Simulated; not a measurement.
# Band extrema and thermoelectric coefficients of ZnS (2H polytype, cell built by hand)

Wanted: the gap, valleys, effective masses and constant-relaxation-time transport of ZnS (2H polytype, cell built by hand).

Method: DFT r2SCAN, scalar-relativistic, plane waves, PAW; PAW set soft_1.

## (1) Set-up

The structure is hexagonal, space group P6_3mc (No. 186). Conventional cell: a = 3.823 Å, b = 3.823 Å, c = 6.243 Å, α = 90.00°, β = 90.00°, γ = 120.00°. Zn has 4 S at 2.34 Å nearest. Nearest to S lie 4 Zn at 2.34 Å. Farther neighbours and most contacts between anions are not listed.

## (2) A first look on a coarse mesh

A cheap first run: it tells metal from semiconductor and sets the mesh and the occupations of what follows.

The input, input.yaml:

```yaml
crystal:
  lattice:
    - [3.823, 0.0, 0.0]
    - [-1.9115, 3.310815, 0.0]
    - [0.0, 0.0, 6.242933]
  atoms:
    - { symbol: Zn, position: [0.333333, 0.666667, 0.0] }
    - { symbol: Zn, position: [0.666667, 0.333333, 0.5] }
    - { symbol: S, position: [0.333333, 0.666667, 0.375] }
    - { symbol: S, position: [0.666667, 0.333333, 0.875] }
kpoints:
  mp_grid: { grid: [6, 6, 4] }
hamiltonian:
  xc: r2scan
  pseudopotentials: { kind: paw, paw: { folder: soft_1 } }
scf:
  occupations: { method: gaussian, width: 0.1 }
output:
  forces: true
  stress: true
  eigenvalues: true
```

The run is started by

```console
> dft run input.yaml --threads 4 --pin off --max-ram 9216MiB --backend cpu --events-out ev --progress --plain --runs-dir out
```

Numbers of over 12 decimals in the logs are rounded to 6 here.

The program printed:

```text
Warning: the atoms were moved onto the symmetric positions of the space group found under crystal.symmetry.tolerance 1.0e-5 (fractional; no operation is sought that the atoms, as they stand in a round, miss by more than twice it, and no atom is moved by as much as it), and the run uses the moved positions. Before a round's move an operation carried an atom to 3.82e-6 Å from where it should land, the largest such dist [...]
Engine: dft, x86_64-unknown-linux-gnu
Pseudopotentials: kind: paw
Pseudopotential: Zn, paw, valence charge 12, recommended cutoff 500 eV (meta_gga), soft_1/Zn.paw
Pseudopotential: S, paw, valence charge 6, recommended cutoff 500 eV (meta_gga), soft_1/S.paw
Functional definition: r2SCAN
  parameter k0 = 0.174
  parameter k1 = 0.065
  parameter a1 = 4.9479
  exchange = r2scan_x(k0 = k0, k1 = k1, a1 = a1)
  correlation = r2scan_c
Crystal: 4 atoms, lattice volume = 79.018 Å³
Basis set: ecut = 500 eV, 1985 PW (Γ), exchange–correlation on 120×120×192 points (64 copies of the dense FFT grid, shifted against one another)
Bands: 22, of which v1, the nominal top of the filled ones, is band 18 counted from 1 (17 counted from 0)
Symmetry: 12 space group operations
Space group: P63mc (ITA 186), of the structure as read, at distance tolerance 4.3e-5 Å
k-points: 21 of 144 (time reversal used)
Non-local potential: Zn, projectors of the file, l = 0: 2, l = 1: 2, l = 2: 3, l = 3: 1
Non-local potential: S, projectors of the file, l = 0: 2, l = 1: 2, l = 2: 1
PAW form: soft (Blöchl's): semilocal exchange-correlation on the pseudo side does not see the compensation charge
PAW frozen core: Zn, regenerated for the run's functional (the file was generated under x = pbe(κ = 0.804, μ = 0.219515), c = pbe(β = 0.066725))
PAW frozen core: S, regenerated for the run's functional (the file was generated under x = pbe(κ = 0.804, μ = 0.219515), c = pbe(β = 0.066725))
PAW one-centre angular grid: Zn, 590 points (default); XC on 160 Gauss nodes
PAW one-centre angular grid: S, 302 points (default); XC on 160 Gauss nodes
Initial density: superposition of atomic densities (chi_scale 0.1, normalization cell, long waves kept (reshape's long-wave potential 0.00 eV rms))
Initial wavefunctions: pseudopotential atomic-orbital guess
Functional: x = r2scan, c = r2scan; τ floored in thin density (d = 2e-4 eV/Å³)
SCF iter   1: F=—  HF=-8466.994961 eV  |F-HF|=—  |Δ(HF+E_count)|=         —  Δρ=5.34e-2  dr2=1.18e0  dr2_τ=2.78e-2  ethr=3.10e-3  ⟨swp⟩=6.6  Hψ=2614  notcnv=0
preconditioner: auto → Resta (q_TF=auto, 2.393 Å⁻¹)  ε∞=5.5  [insulator: Δε(μ)=2.821 eV  Ē_g=11.755 eV  σ=0.100 eV  W_gap=1.00  n_scr=22 (ndim 8)  ℏωp=25.1 eV  f_vac=0.006  D(μ)=0.00/eV (n_scr^D=0)  ε∞_Penn≈5.5]
SCF iter   2: F=—  HF=-8466.879683 eV  |F-HF|=—  |Δ(HF+E_count)|=   1.15e-1  Δρ=1.81e-2  dr2=2.02e-1  dr2_τ=2.97e-3  ethr=3.10e-3  ⟨swp⟩=2.0  Hψ=1050  notcnv=0
SCF iter   3: F=—  HF=-8466.889965 eV  |F-HF|=—  |Δ(HF+E_count)|=   1.03e-2  Δρ=1.28e-2  dr2=8.59e-2  dr2_τ=8.49e-4  ethr=5.62e-4  ⟨swp⟩=2.0  Hψ=994  notcnv=0
SCF iter   4: F=—  HF=-8466.888808 eV  |F-HF|=—  |Δ(HF+E_count)|=   1.16e-3  Δρ=3.48e-3  dr2=6.14e-3  dr2_τ=7.04e-5  ethr=2.39e-4  ⟨swp⟩=2.0  Hψ=938  notcnv=0
SCF iter   5: F=—  HF=-8466.890202 eV  |F-HF|=—  |Δ(HF+E_count)|=   1.39e-3  Δρ=8.55e-4  dr2=3.33e-4  dr2_τ=2.85e-5  ethr=1.70e-5  ⟨swp⟩=2.5  Hψ=1011  notcnv=0
SCF iter   6: F=—  HF=-8466.890294 eV  |F-HF|=—  |Δ(HF+E_count)|=   9.18e-5  Δρ=3.58e-4  dr2=7.22e-5  dr2_τ=6.57e-7  ethr=9.26e-7  ⟨swp⟩=2.0  Hψ=717  notcnv=0
SCF iter   7: F=—  HF=-8466.890316 eV  |F-HF|=—  |Δ(HF+E_count)|=   2.18e-5  Δρ=8.64e-5  dr2=2.90e-6  dr2_τ=2.87e-8  ethr=2.00e-7  ⟨swp⟩=2.9  Hψ=990  notcnv=0
SCF iter   8: F=—  HF=-8466.890318 eV  |F-HF|=—  |Δ(HF+E_count)|=   2.26e-6  Δρ=1.88e-5  dr2=1.66e-7  dr2_τ=1.96e-9  ethr=8.05e-9  ⟨swp⟩=2.4  Hψ=836  notcnv=0
SCF iter   9: F=-8466.890318 eV  HF=-8466.890318 eV  |F-HF|=4.15e-10  |Δ(HF+E_count)|=   5.14e-8  Δρ=2.29e-6  dr2=3.82e-9  dr2_τ=5.78e-11  ethr=2.78e-10  ⟨swp⟩=5.8  Hψ=2236  notcnv=0
SCF 1 converged in 9 iterations: F = -8466.890318 eV  dr2 = 3.82e-9
  greatest PAW one-centre occupation: 0.983 electrons in one spin orbital (limit 2), on the Zn atom at site 1 (counted from 0), in its partial waves of l = 2
SCF converged after 9 iterations
Free energy (F): -8466.890318 eV
Harris-Foulkes:  -8466.890318 eV  (|F-HF|=4.15e-10)
Internal energy: -8466.890318 eV  (E = F + TS)
E sigma→0 (E₀):  -8466.890318 eV
Fermi energy:    6.861321 eV
--- Per-component energies (eV) ---
  E_band       = -6.246303
  E_kinetic    = 503.143903
  E_local      = -4557.330111  (includes V_loc(G=0)·N_el)
  E_nonlocal   = 1721.814004
  E_hartree    = 1743.086309
  E_xc         = -307.595533
  E_vxc        = -280.513265  (∫ρ·V_xc dr)
  E_paw        = -5066.892636  (= ΣΔE_a)
  E_vpaw       = -893.139791  (= ΣTr[D̂ρ^β])
  E_aug_tail   = 0.000141  (compensation charges beyond the density's cutoff)
  E_vtau       = 13.603472  (kinetic-family band-sum trace: ∫τ·v_τ [+ j·A + Jᵃ·Aᵃ] dr)
  E_ewald      = -2502.531628
  E_core_change = -0.584767  (= ΣΔE_core)
  E_smearing   = -0.000000  (= −TS)
  E_closure    = -0.000000  (closes the sum)
  Σ components = -8466.890318   (vs F -8466.890318, Δ=0.00e0)
--- Forces (eV/Å), atoms counted from 1 ---
  atom   1  Zn    -0.00000000     0.00000000    -0.00392071
  atom   2  Zn    -0.00000000    -0.00000000    -0.00392071
  atom   3  S      0.00000000     0.00000000     0.00391943
  atom   4  S     -0.00000000    -0.00000000     0.00391943
  max |Σ_I F_I| component: 2.57e-6 eV/Å
--- Stress (GPa, compression-positive) ---
       -0.736741       0.000000       0.000000
       -0.000000      -0.736741      -0.000000
        0.000000      -0.000000      -0.265599
  P = ⅓ Tr σ = -0.5797 GPa (-5.797 kbar)
--- Band table (eV; the first three rows and the last of 21) ---
  k-point 0: bands = [... 14 lower, 4.5669, 5.4248, 5.4859, 5.4859, 8.2342, 9.0406, 12.2448, 12.2448]
  k-point 1: bands = [... 14 lower, 4.6921, 4.6921, 5.3407, 5.3407, 9.0968, 9.2042, 12.2511, 12.3351]
  k-point 2: bands = [... 14 lower, 5.0064, 5.0064, 5.0064, 5.0064, 9.5396, 9.5396, 12.6972, 12.6972]
  k-point 20: bands = [... 14 lower, 2.3973, 2.3973, 4.1283, 4.1283, 10.4828, 10.4828, 12.2034, 12.2034]
```

The job ended after 7.4 s (4 threads of Intel Xeon at 2.50GHz (Skylake/Cascade Lake), shared host; peak memory 0.52 GiB; 21 s of CPU time).

Numbers from this step:

- free energy: -8466.8903 eV
- pressure: -0.5797 GPa
- energy per atom: -2116.7226 eV
- volume per atom: 19.75 Å³/atom
- VBM k: 0, 0, 0
- CBM k: 0, 0, 0
- gap on the ground-state mesh: 2.748 eV
- direct gap on the ground-state mesh: 2.748 eV

The cell starts near rest (-0.6 GPa), and the mesh shows a gap of 2.75 eV.

## (3) Relaxation

Gaps and masses hang on the geometry, which is therefore relaxed at this level first.

input.yaml, as its differences from that of step 2:

```diff
@@ -16,3 +16,3 @@
 scf:
-  occupations: { method: gaussian, width: 0.1 }
+  occupations: { method: gaussian, width: 0.02 }
 output:
@@ -21 +21,6 @@
   eigenvalues: true
+relax:
+  adjacent_minimum: "off"
+  f_tol: 0.005
+  max_steps: 80
+  cell: { stress_tol: 0.05 }
```

The program printed:

```text
[...]
Crystal: 4 atoms, lattice volume = 79.018 Å³
Basis set: ecut = 500 eV, 1985 PW (Γ), exchange–correlation on 120×120×192 points (64 copies of the dense FFT grid, shifted against one another)
Bands: 22, of which v1, the nominal top of the filled ones, is band 18 counted from 1 (17 counted from 0)
Symmetry: 12 space group operations
[...]
k-points: 21 of 144 (time reversal used)
[...]
SCF iter   1: F=—  HF=-8466.994978 eV  |F-HF|=—  |Δ(HF+E_count)|=         —  Δρ=5.34e-2  dr2=1.18e0  dr2_τ=2.78e-2  ethr=3.10e-3  ⟨swp⟩=7.0  Hψ=2666  notcnv=0
[...]
SCF iter   9: F=-8466.890318 eV  HF=-8466.890318 eV  |F-HF|=1.55e-10  |Δ(HF+E_count)|=   5.17e-8  Δρ=1.97e-6  dr2=3.17e-9  dr2_τ=3.99e-11  ethr=2.78e-10  ⟨swp⟩=5.9  Hψ=2224  notcnv=0
SCF 1 converged in 9 iterations: F = -8466.890318 eV  dr2 = 3.17e-9
[...]
relax step   1: F+E_penalty+E_count = -8466.89031839 eV  Δ(F+E_penalty+E_count) = +0.000e0 eV  max|allowed force component| = 3.920e-3 eV/Å  Δτ_max = 0.0000 Å  P = -0.580 GPa  Ω = 79.018 Å³  (9 SCF iters, dr2 threshold 1.00e-7 eV, accepted)
Crystal: 4 atoms, lattice volume = 78.653 Å³
Basis set: ecut = 500 eV, 1973 PW (Γ), exchange–correlation on 120×120×192 points (64 copies of the dense FFT grid, shifted against one another)
[...]
iter 1 solved again at ethr=1.93e-7 eV; its pass at ethr=3.10e-3 eV (dr2=6.96e-5 eV) is discarded
[...]
SCF iter   5: F=-8466.891688 eV  HF=-8466.891688 eV  |F-HF|=7.25e-8  |Δ(HF+E_count)|=   1.26e-6  Δρ=1.89e-5  dr2=2.51e-7  dr2_τ=4.23e-9  ethr=1.11e-9  ⟨swp⟩=4.2  Hψ=2430  notcnv=0
SCF 2 converged in 5 iterations: F = -8466.891688 eV  dr2 = 2.51e-7
relax step   2: F+E_penalty+E_count = -8466.89168816 eV  Δ(F+E_penalty+E_count) = -1.370e-3 eV  max|allowed force component| = 3.957e-3 eV/Å  Δτ_max = 0.0021 Å  P = -0.235 GPa  Ω = 78.653 Å³  energy of the carried Pulay correction = +1.208e-4 eV  (5 SCF iters, dr2 threshold 4.00e-7 eV, accepted)
Crystal: 4 atoms, lattice volume = 78.408 Å³
[...]
SCF iter   6: F=-8466.891955 eV  HF=-8466.891955 eV  |F-HF|=2.87e-10  |Δ(HF+E_count)|=   5.29e-9  Δρ=3.87e-6  dr2=7.38e-9  dr2_τ=6.99e-11  ethr=4.95e-10  ⟨swp⟩=5.1  Hψ=1920  notcnv=0
SCF 3 converged in 6 iterations: F = -8466.891955 eV  dr2 = 7.38e-9
relax step   3: F+E_penalty+E_count = -8466.89195536 eV  Δ(F+E_penalty+E_count) = -2.672e-4 eV  max|allowed force component| = 1.749e-3 eV/Å  Δτ_max = 0.0003 Å  P = +0.007 GPa  Ω = 78.408 Å³  energy of the carried Pulay correction = +2.026e-4 eV  (6 SCF iters, dr2 threshold 1.78e-7 eV, accepted)
[...]
SCF iter   5: F=-8466.891744 eV  HF=-8466.891744 eV  |F-HF|=3.27e-11  |Δ(HF+E_count)|=   1.30e-9  Δρ=1.93e-7  dr2=1.57e-11  dr2_τ=7.60e-12  ethr=1.00e-12  ⟨swp⟩=4.8  Hψ=2555  notcnv=0
SCF 4 converged in 5 iterations: F = -8466.891744 eV  dr2 = 1.57e-11
[...]
relax step   4: F+E_penalty+E_count = -8466.89174431 eV  Δ(F+E_penalty+E_count) = +2.110e-4 eV  max|allowed force component| = 1.711e-3 eV/Å  Δτ_max = 0.0000 Å  P = +0.004 GPa  Ω = 78.408 Å³  stress off target by 1.77e-2 GPa  SCF on the basis re-selected at this cell (its energy is not comparable with the rows above)  (5 SCF iters)
basis re-selected at this cell: Δ(F+E_penalty+E_count) = +2.110e-4 eV, ΔP = -0.002 GPa vs the last step (what re-selecting the basis moved, of the pressure what is left beyond the Pulay correction that the steps carried, after the strain that the cell walked since its last selection, with what the two solves' SCF thresholds leave and, on support functions, any second-order correction that the steps lacked; it is no m [...]
SCF converged after 5 iterations
Free energy (F): -8466.891744 eV
[...]
Internal energy: -8466.891744 eV  (E = F + TS)
E sigma→0 (E₀):  -8466.891744 eV
Fermi energy:    6.980935 eV
[...]
--- Forces (eV/Å), atoms counted from 1 ---
  atom   1  Zn     0.00000000     0.00000000    -0.00170983
  atom   2  Zn    -0.00000000    -0.00000000    -0.00170983
  atom   3  S     -0.00000000     0.00000000     0.00171159
  atom   4  S     -0.00000000    -0.00000000     0.00171159
  max |Σ_I F_I| component: 3.53e-6 eV/Å
--- Stress (GPa, compression-positive) ---
       -0.002154       0.000000      -0.000000
        0.000000      -0.002154       0.000000
       -0.000000       0.000000       0.017726
  P = ⅓ Tr σ = 0.0045 GPa (0.045 kbar)
--- Band table (eV; the first three rows and the last of 21) ---
  k-point 0: bands = [... 14 lower, 4.6730, 5.5105, 5.5949, 5.5949, 8.3668, 9.1978, 12.3618, 12.3618]
  k-point 1: bands = [... 14 lower, 4.7985, 4.7985, 5.4491, 5.4491, 9.2371, 9.3583, 12.3226, 12.4533]
  k-point 2: bands = [... 14 lower, 5.1137, 5.1137, 5.1137, 5.1137, 9.6873, 9.6873, 12.8164, 12.8164]
  k-point 20: bands = [... 14 lower, 2.4648, 2.4648, 4.1942, 4.1942, 10.5705, 10.5705, 12.2786, 12.2786]
--- Relaxed structure (3 steps of the walk, 3 accepted, 1 SCFs on fresh bases) ---
  F+E_penalty+E_count = -8466.89174431 eV   max|allowed force component| = 1.711e-3 eV/Å   (the final SCF, on the basis selected at the relaxed cell)
  cell:  # Å, volume = 78.4076 Å³
    - [3.807398, 0, 0]
    - [-1.903699, 3.297303, -2.2429329246154164e-19]
    - [0, -4.2293150541260016e-19, 6.245555]
  atoms:
    - { symbol: Zn, position: [0.333333, 0.666667, 0.000388767] }
    - { symbol: Zn, position: [0.666667, 0.333333, 0.500389] }
    - { symbol: S, position: [0.333333, 0.666667, 0.374611] }
    - { symbol: S, position: [0.666667, 0.333333, 0.874611] }
```

It took 30 s on 4 threads; peak memory 0.55 GiB; 76 s of CPU time.

Relaxation path:

```tsv
step	energy less that of the first step (eV)	largest force component (eV/Å)	pressure (GPa)	volume (Å³)
1	0.0000	0.0039	-0.58	79.02
2	-0.0014	0.0040	-0.23	78.65
3	-0.0016	0.0017	0.01	78.41
4*	-0.0014	0.0017	0.00	78.41
```

Relaxation steps marked * repeat the geometry before them on a plane-wave basis chosen anew for their cell, so energy and pressure can jump there.

The run keeps the 12 symmetry operations that it works with, so distortions that break them were not tested.

```tsv
conventional cell, symmetrised	before	after	change
a (Å)	3.823	3.807	-0.4 %
b (Å)	3.823	3.807	-0.4 %
c (Å)	6.243	6.246	+0.0 %
volume (Å³/atom)	19.75	19.60	-0.8 %
```

The relaxed structure:

```xyz
4
Lattice="3.8074 0.0000 0.0000 -1.9037 3.2973 0.0000 0.0000 0.0000 6.2456" Properties=species:S:1:pos:R:3 pbc="T T T"
Zn    0.0000    2.1982    0.0024
Zn    1.9037    1.0991    3.1252
S     0.0000    2.1982    2.3397
S     1.9037    1.0991    5.4624
```

This step gave:

```
free energy                         : -8466.8917 eV
pressure                            : 0.004473 GPa
energy per atom                     : -2116.7229 eV
volume per atom                     : 19.60 Å³/atom
gap on the ground-state mesh        : 2.772 eV
direct gap on the ground-state mesh : 2.772 eV
```

The relaxation ends with a largest force component of 0.0017 eV/Å and a pressure of 0.00 GPa.

(Part 1 of 3 ends here.)

[Launcher and loader lines and one remark on files are left out of these logs.]

[Logs are printed without paths, hosts, clocks, repeated set-up lines and the standing remarks that a program may print on its own settings, such as how far it seeks lower states.]

[Hosts, paths, dates, database ids (printed as entryN), source tags and the programs' standing remarks are cut or masked in the printed files.]
